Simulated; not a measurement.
## A low-energy model for PaBr4 (I4_1/amd): bands, U and J

Aim: U, U′ and J for the Pa f shell of PaBr4 (I4_1/amd).

Program: an electronic-structure code. Level of theory: non-magnetic LDA, then constrained RPA, plane waves, PAW. Results are calculated unless marked as measured.

**1. Starting point**

The structure is tetragonal, space group I4_1/amd (No. 141). Conventional cell: a = 8.824 Å, b = 8.824 Å, c = 7.957 Å, α = 90.00°, β = 90.00°, γ = 90.00°. Nearest to Pa lie 8 Br at 2.77 to 3.07 Å. Br has 2 Pa at 2.77 to 3.07 Å nearest. Farther neighbours and most contacts between anions are not listed.

The cell and positions come from the Crystallography Open Database and are kept as given unless a step says otherwise. The program's search for lower electronic states was switched off, so nothing shows that the state found is the lowest. Spin-orbit coupling is left out unless a step names it. The default PAW set here is soft_2. Its files were made with PBE.

**2. LDA bands and orbital weights**

This step: DFT, LDA, plane waves, PAW.

The input, input.yaml:

```yaml
crystal:
  lattice:
    - [-4.412, 4.412, 3.9785]
    - [4.412, -4.412, 3.9785]
    - [4.412, 4.412, -3.9785]
  atoms:
    - { symbol: Pa, position: [0.0, 0.0, 0.0] }
    - { symbol: Pa, position: [0.75, 0.25, 0.5] }
    - { symbol: Br, position: [0.236, 0.929, 0.307] }
    - { symbol: Br, position: [0.679, 0.872, 0.193] }
    - { symbol: Br, position: [0.622, 0.929, 0.693] }
    - { symbol: Br, position: [0.679, 0.486, 0.807] }
    - { symbol: Br, position: [0.514, 0.321, 0.193] }
    - { symbol: Br, position: [0.071, 0.764, 0.693] }
    - { symbol: Br, position: [0.128, 0.321, 0.807] }
    - { symbol: Br, position: [0.071, 0.378, 0.307] }
kpoints:
  mp_grid: { grid: [4, 4, 4] }
  band_path:
    path:
      - [[0.0, 0.0, 0.0], [0.0, 0.0, 0.5], [-0.5, 0.5, 0.5], [0.0, 0.0, 0.0], [0.45328612, 0.45328612, -0.45328612]]
      - [[-0.45328612, 0.54671388, 0.45328612], [-0.5, 0.5, 0.5]]
      - [[0.0, 0.0, 0.5], [0.25, 0.25, 0.25], [0.0, 0.5, 0.0], [0.0, 0.0, 0.0]]
    npoints: 10
hamiltonian:
  xc: lda
scf:
  occupations: { method: gaussian, width: 0.08 }
  n_extra_bands: 28
  max_iter: 150
  lower_state_search: "off"
output:
  eigenvalues: true
  fatbands: true
  write_density: true
  write_potential: true
  elf: true
  volumetric_format: npy
```

Command:

```
$ dft run input.yaml --threads 8 --pin off --max-ram 18432MiB --backend cpu --events-out ev --progress --plain --runs-dir out
```

Numbers of over 12 decimals in the logs are rounded to 6 here.

Output:

```text
Pa: projections on atomic orbitals take those of the free atom [Xe 4f14 5d10] 5f2 6s2 6p6 6d1 7s2, of charge +0.00 (hamiltonian.pseudopotentials.projection_atoms); the dataset's partial waves leave at most 6.5e-5 of an orbital's norm unspanned inside its sphere
scf.n_extra_bands = 28 over 41 filled bands (N_el = 82.0): the run solves 69 bands
Engine: dft, aarch64-unknown-linux-gnu
Pseudopotentials: kind: paw
Pseudopotential: Pa, paw, valence charge 13, recommended cutoff 420 eV (normal), Pa.paw
Pseudopotential: Br, paw, valence charge 7, recommended cutoff 420 eV (normal), Br.paw
Functional definition: SPW92
  exchange = slater_x
  correlation = pw_c
Crystal: 10 atoms, lattice volume = 309.778 Å³
Basis set: ecut = 420 eV, 6129 PW (Γ)
Bands: 69, of which v1, the nominal top of the filled ones, is band 41 counted from 1 (40 counted from 0)
Symmetry: 16 space group operations
Space group: I41/amd (ITA 141), of the structure as read, at distance tolerance 6.8e-5 Å
k-points: 13 of 64
Non-local potential: Pa, projectors of the file, l = 0: 3, l = 1: 2, l = 2: 2, l = 3: 3
Non-local potential: Br, projectors of the file, l = 0: 2, l = 1: 2, l = 2: 2
PAW form: soft (Blöchl's): semilocal exchange-correlation on the pseudo side does not see the compensation charge
PAW frozen core: Pa, regenerated for the run's functional, and the local potential with it (the file was generated under x = pbe(κ = 0.804, μ = 0.219515), c = pbe(β = 0.066725))
PAW frozen core: Br, regenerated for the run's functional, and the local potential with it (the file was generated under x = pbe(κ = 0.804, μ = 0.219515), c = pbe(β = 0.066725))
PAW one-centre angular grid: Pa, 590 points (default); XC on 64 Gauss nodes
PAW one-centre angular grid: Br, 110 points (default); XC on 64 Gauss nodes
Initial density: superposition of atomic densities (neutral atoms: chi_scale 0, normalization atom), corrected by the library's trained network
Initial wavefunctions: pseudopotential atomic-orbital guess
Functional: x = slater, c = lda
SCF iter   1: F=—  HF=-48121.905741 eV  |F-HF|=—  |Δ(HF+E_count)|=         —  Δρ=5.39e-3  dr2=4.99e-2  ethr=1.77e-3  ⟨swp⟩=6.5  Hψ=4233  notcnv=0  defer=39
preconditioner: auto → LDOS  [metal: Δε(μ)=0.004 eV  Ē_g=9.123 eV  σ=0.080 eV  W_gap=0.03  n_scr=54 (ndim 8)  ℏωp=17.1 eV  f_vac=0.037  D(μ)=41.07/eV (n_scr^D=610)  β→1.0]
SCF iter   2: F=—  HF=-48121.910155 eV  |F-HF|=—  |Δ(HF+E_count)|=   4.41e-3  Δρ=1.52e-3  dr2=7.05e-3  ethr=6.08e-5  ⟨swp⟩=2.2  Hψ=1587  notcnv=0  defer=55
SCF iter   3: F=—  HF=-48121.910201 eV  |F-HF|=—  |Δ(HF+E_count)|=   4.61e-5  Δρ=1.38e-3  dr2=4.77e-3  ethr=8.60e-6  ⟨swp⟩=2.1  Hψ=1304  notcnv=0  defer=55
SCF iter   4: F=—  HF=-48121.909825 eV  |F-HF|=—  |Δ(HF+E_count)|=   3.76e-4  Δρ=1.20e-3  dr2=4.70e-3  ethr=5.82e-6  ⟨swp⟩=1.9  Hψ=804  notcnv=0  defer=55
SCF iter   5: F=—  HF=-48121.909260 eV  |F-HF|=—  |Δ(HF+E_count)|=   5.66e-4  Δρ=6.55e-4  dr2=2.35e-3  ethr=5.73e-6  ⟨swp⟩=1.0  Hψ=741  notcnv=0  defer=55
SCF iter   6: F=—  HF=-48121.908896 eV  |F-HF|=—  |Δ(HF+E_count)|=   3.63e-4  Δρ=2.86e-4  dr2=3.14e-4  ethr=2.86e-6  ⟨swp⟩=1.8  Hψ=760  notcnv=0  defer=55
SCF iter   7: F=—  HF=-48121.908831 eV  |F-HF|=—  |Δ(HF+E_count)|=   6.56e-5  Δρ=8.26e-5  dr2=3.70e-5  ethr=3.83e-7  ⟨swp⟩=2.2  Hψ=1285  notcnv=0  defer=55
SCF iter   8: F=—  HF=-48121.908712 eV  |F-HF|=—  |Δ(HF+E_count)|=   1.18e-4  Δρ=1.54e-5  dr2=6.67e-7  ethr=4.51e-8  ⟨swp⟩=2.2  Hψ=1086  notcnv=0  defer=55
SCF iter   9: F=-48121.908713 eV  HF=-48121.908713 eV  |F-HF|=1.72e-8  |Δ(HF+E_count)|=   1.76e-7  Δρ=4.16e-6  dr2=5.57e-8  ethr=1.22e-10  ⟨swp⟩=9.5  Hψ=4042  notcnv=0
SCF 1 converged in 9 iterations: F = -48121.908713 eV  dr2 = 5.57e-8
  greatest PAW one-centre occupation: 0.985 electrons in one spin orbital (limit 2), on the Pa atom at site 1 (counted from 0), in its partial waves of l = 0
NSCF: frozen V_eff on 83 k-points
SCF converged after 9 iterations
Free energy (F): -48121.908713 eV
Harris-Foulkes:  -48121.908713 eV  (|F-HF|=1.72e-8)
Internal energy: -48121.774717 eV  (E = F + TS)
E sigma→0 (E₀):  -48121.841715 eV
Entropy (-TS):   -0.133996 eV (-13.400 meV/atom)
Fermi energy:    6.791456 eV
--- Per-component energies (eV) ---
  E_band       = -313.729664
  E_kinetic    = 1564.474363
  E_local      = -3470.066826  (includes V_loc(G=0)·N_el)
  E_nonlocal   = 981.822135
  E_hartree    = 1060.419781
  E_xc         = -2551.959900
  E_vxc        = -1189.009455  (∫ρ·V_xc dr)
  E_paw        = -41482.733299  (= ΣΔE_a)
  E_vpaw       = -321.782161  (= ΣTr[D̂ρ^β])
  E_aug_tail   = 0.000006  (compensation charges beyond the density's cutoff)
  E_ewald      = -4225.927461
  E_core_change = 2.196484  (= ΣΔE_core)
  E_smearing   = -0.133996  (= −TS)
  E_closure    = 0.000000  (closes the sum)
  Σ components = -48121.908713   (vs F -48121.908713, Δ=0.00e0)
--- Band table (eV; the first three rows and the last of 13) ---
  k-point 0: bands = [... 37 lower, 3.9255, 4.0594, 4.5147, 6.7617, 6.8057, 6.8334, 6.8710, 7.0124, ... 24 higher]
  k-point 1: bands = [... 37 lower, 3.8462, 3.8564, 4.3777, 6.7907, 6.8395, 6.8467, 6.8638, 6.9708, ... 24 higher]
  k-point 2: bands = [... 37 lower, 3.4669, 4.0876, 4.0876, 6.8489, 6.8489, 6.8733, 6.8733, 6.9335, ... 24 higher]
  k-point 12: bands = [... 37 lower, 3.5496, 4.0205, 4.0205, 6.7872, 6.7872, 6.8465, 6.8465, 6.9394, ... 24 higher]
```

Wall time 14 s (8 threads of Arm Neoverse V2, shared host); peak memory 1.6 GiB; 1.9 min of CPU time.

The column dr2 measures how far the density is from self-consistency, as an energy; F and HF (Harris–Foulkes) agree once it is small.

The electronic bands at the labelled points (eV, zero at the Fermi level):

| point | band 37 | band 38 | band 39 | band 40 | band 41 | band 42 | band 43 | band 44 |
| --- | --- | --- | --- | --- | --- | --- | --- | --- |
| Γ | -2.87 | -2.87 | -2.73 | -2.28 | -0.03 | 0.01 | 0.04 | 0.08 |
| halfway | -3.21 | -2.95 | -2.94 | -2.41 | 0.00 | 0.05 | 0.06 | 0.07 |
| X | -3.32 | -3.32 | -2.70 | -2.70 | 0.06 | 0.06 | 0.08 | 0.08 |
| halfway | -3.24 | -3.24 | -2.84 | -2.84 | 0.03 | 0.03 | 0.04 | 0.04 |
| M | -3.24 | -3.24 | -2.77 | -2.77 | 0.00 | 0.00 | 0.06 | 0.06 |
| halfway | -3.19 | -3.11 | -2.82 | -2.56 | 0.01 | 0.02 | 0.03 | 0.06 |
| Γ | -2.87 | -2.87 | -2.73 | -2.28 | -0.03 | 0.01 | 0.04 | 0.08 |
| halfway | -3.14 | -2.88 | -2.88 | -2.88 | -0.02 | 0.02 | 0.09 | 0.09 |
| Z | -3.39 | -3.10 | -2.78 | -2.78 | 0.00 | 0.00 | 0.03 | 0.07 |
| jump to Z0 | -3.39 | -3.10 | -2.78 | -2.78 | 0.00 | 0.00 | 0.03 | 0.07 |
| halfway | -3.32 | -3.17 | -2.77 | -2.77 | 0.00 | 0.00 | 0.04 | 0.06 |
| M | -3.24 | -3.24 | -2.77 | -2.77 | 0.00 | 0.00 | 0.06 | 0.06 |
| jump to X | -3.32 | -3.32 | -2.70 | -2.70 | 0.06 | 0.06 | 0.08 | 0.08 |
| halfway | -3.23 | -3.23 | -2.74 | -2.74 | 0.05 | 0.05 | 0.09 | 0.09 |
| P | -3.01 | -3.01 | -2.81 | -2.81 | 0.05 | 0.05 | 0.10 | 0.10 |
| halfway | -3.05 | -2.96 | -2.91 | -2.77 | 0.03 | 0.05 | 0.07 | 0.09 |
| N | -3.02 | -3.00 | -2.97 | -2.76 | 0.02 | 0.04 | 0.04 | 0.07 |
| halfway | -2.97 | -2.89 | -2.78 | -2.62 | -0.01 | 0.02 | 0.05 | 0.07 |
| Γ | -2.87 | -2.87 | -2.73 | -2.28 | -0.03 | 0.01 | 0.04 | 0.08 |

Of the projections kept (Pa 6d, Pa 5f, Br 4p), the largest for each band there; the rest of the weight can lie on other orbitals:

```
point     band 37     band 38     band 39     band 40     band 41     band 42     band 43     band 44
    Γ  Br 4p 0.83  Br 4p 0.83  Br 4p 0.99  Br 4p 0.98  Pa 5f 0.99  Pa 5f 0.97  Pa 5f 0.79  Pa 5f 0.96
    X  Br 4p 0.93  Br 4p 0.93  Br 4p 0.93  Br 4p 0.93  Pa 5f 0.98  Pa 5f 0.98  Pa 5f 0.89  Pa 5f 0.89
    M  Br 4p 0.91  Br 4p 0.91  Br 4p 0.89  Br 4p 0.89  Pa 5f 0.97  Pa 5f 0.97  Pa 5f 0.93  Pa 5f 0.93
    Γ  Br 4p 0.83  Br 4p 0.83  Br 4p 0.99  Br 4p 0.98  Pa 5f 0.99  Pa 5f 0.97  Pa 5f 0.79  Pa 5f 0.96
    Z  Br 4p 0.93  Br 4p 0.90  Br 4p 0.89  Br 4p 0.89  Pa 5f 0.97  Pa 5f 0.97  Pa 5f 0.94  Pa 5f 0.93
   Z0  Br 4p 0.93  Br 4p 0.90  Br 4p 0.89  Br 4p 0.89  Pa 5f 0.97  Pa 5f 0.97  Pa 5f 0.94  Pa 5f 0.93
```

ELF in the ac plane of the conventional cell at fractional y = 0.000, with atoms of Pa and Br within 0.2 Å of it. It is the smooth field of the valence electrons, not physical close to the nuclei.

Ten even steps from '_' (0.01) to '@' (0.88), each cell a mean:
```
..++##==--##%%@@@@@@##--....++%%@@@@@@%%++::**##--
##%%**::..--++**##**--::::::::==**##**==::..==%%##
##**==::::::::::::::--**####++::::::::::::::::++##
::::--++##**++--..::**%%####%%==..::==++##**==::::
..--##@@@@@@%%**--==##++..--##**::++%%@@@@@@%%++..
..++@@%%++==%%@@++++##--__..****==##@@**==##@@##::
..**@@**____++@@**==##**==++##++==%%%%::__--%%%%--
..**@@##::..**@@**::==##%%##**--==%%%%--..==@@%%--
__++@@@@%%##@@%%++....--++==::..--##@@%%##@@@@##::
__::##@@@@@@@@##--______....____..++%%@@@@@@%%++..
____::**####**--..________________::++##%%##==..__
______..::--::__________..__________..::::..______
__________________________________________________
__________________________________________________
__________________________________________________
____________::::::..____________..::::..__________
________..--**####++::______..==**####++::________
..______--##@@@@@@@@##::__..++%%@@@@@@%%++..____..
==--....++%%@@##%%@@@@==__::##@@@@##%%@@##--..::==
%%##==::**@@++..::##@@++..--%%@@==..--%%%%----**##
==**##==**@@++____**@@**..--%%%%::__::%%%%==++##++
__==##++++@@%%==++%%@@++..::##@@##==**@@##==****..
```
Columns run along a (8.8 Å), rows up along c (8.0 Å), edges of the conventional cell, whose origin can differ from the input's. Atoms in or near the plane, at fractional coordinates: Pa at (0.00, 0.00), Pa at (0.50, 0.75), Br at (0.19, 0.68), Br at (0.81, 0.68), Br at (0.69, 0.07), Br at (0.31, 0.07).

Valence density in the ac plane of the conventional cell at fractional y = 0.000, with atoms of Pa and Br within 0.2 Å of it. It is the smooth field of the valence electrons, not physical close to the nuclei.

Values in e/Å³, 12 rows by 16 columns, each cell a mean:
```
2.0 1.3 0.3 0.3 0.6 0.6 0.4 0.2 0.2 0.3 0.6 0.6 0.4 0.3 0.9 1.9
0.7 0.4 0.2 0.2 0.2 0.2 0.4 1.0 1.1 0.6 0.2 0.2 0.2 0.2 0.3 0.6
0.1 0.4 0.8 0.9 0.6 0.3 1.0 2.0 2.1 1.4 0.4 0.4 0.8 0.9 0.5 0.2
0.1 0.6 0.9 0.5 1.1 0.5 0.9 1.9 2.0 1.3 0.5 0.9 0.8 0.7 0.9 0.2
0.1 0.4 1.0 0.9 0.8 0.3 0.2 0.6 0.7 0.3 0.2 0.6 1.0 1.0 0.7 0.1
0.0 0.1 0.3 0.3 0.2 0.1 0.1 0.1 0.1 0.1 0.1 0.1 0.3 0.3 0.2 0.0
0.0 0.0 0.0 0.0 0.0 0.0 0.0 0.1 0.1 0.1 0.0 0.0 0.0 0.0 0.0 0.0
0.1 0.0 0.0 0.0 0.0 0.0 0.0 0.1 0.1 0.0 0.0 0.0 0.0 0.0 0.0 0.1
0.1 0.1 0.0 0.0 0.1 0.1 0.0 0.0 0.0 0.0 0.1 0.1 0.0 0.0 0.0 0.1
0.1 0.1 0.1 0.2 0.5 0.5 0.2 0.1 0.0 0.2 0.5 0.6 0.3 0.1 0.1 0.1
1.1 0.5 0.3 0.7 0.9 0.9 0.8 0.2 0.1 0.5 1.0 0.8 0.9 0.3 0.4 0.9
2.1 1.4 0.5 0.8 0.9 0.8 0.8 0.2 0.1 0.6 1.0 0.7 1.0 0.5 1.1 2.0
```
Columns run along a (8.8 Å), rows up along c (8.0 Å), edges of the conventional cell, whose origin can differ from the input's. Atoms in or near the plane, at fractional coordinates: Pa at (0.00, 0.00), Pa at (0.50, 0.75), Br at (0.19, 0.68), Br at (0.81, 0.68), Br at (0.69, 0.07), Br at (0.31, 0.07).

(Continued in part 2 of 3.)

[Paths, hosts, dates, memory and timing lines, banners, echoed tables and standing remarks are left out of the program output.]

[Logs are printed without paths, hosts, clocks, repeated set-up lines and the standing remarks that a program may print on its own settings, such as how far it seeks lower states.]

[Runs of the session that timed out or met a known fault of the program may be left out.]

[Hosts, paths, dates, database ids (printed as entryN), source tags and the programs' standing remarks are cut or masked in the printed files.]
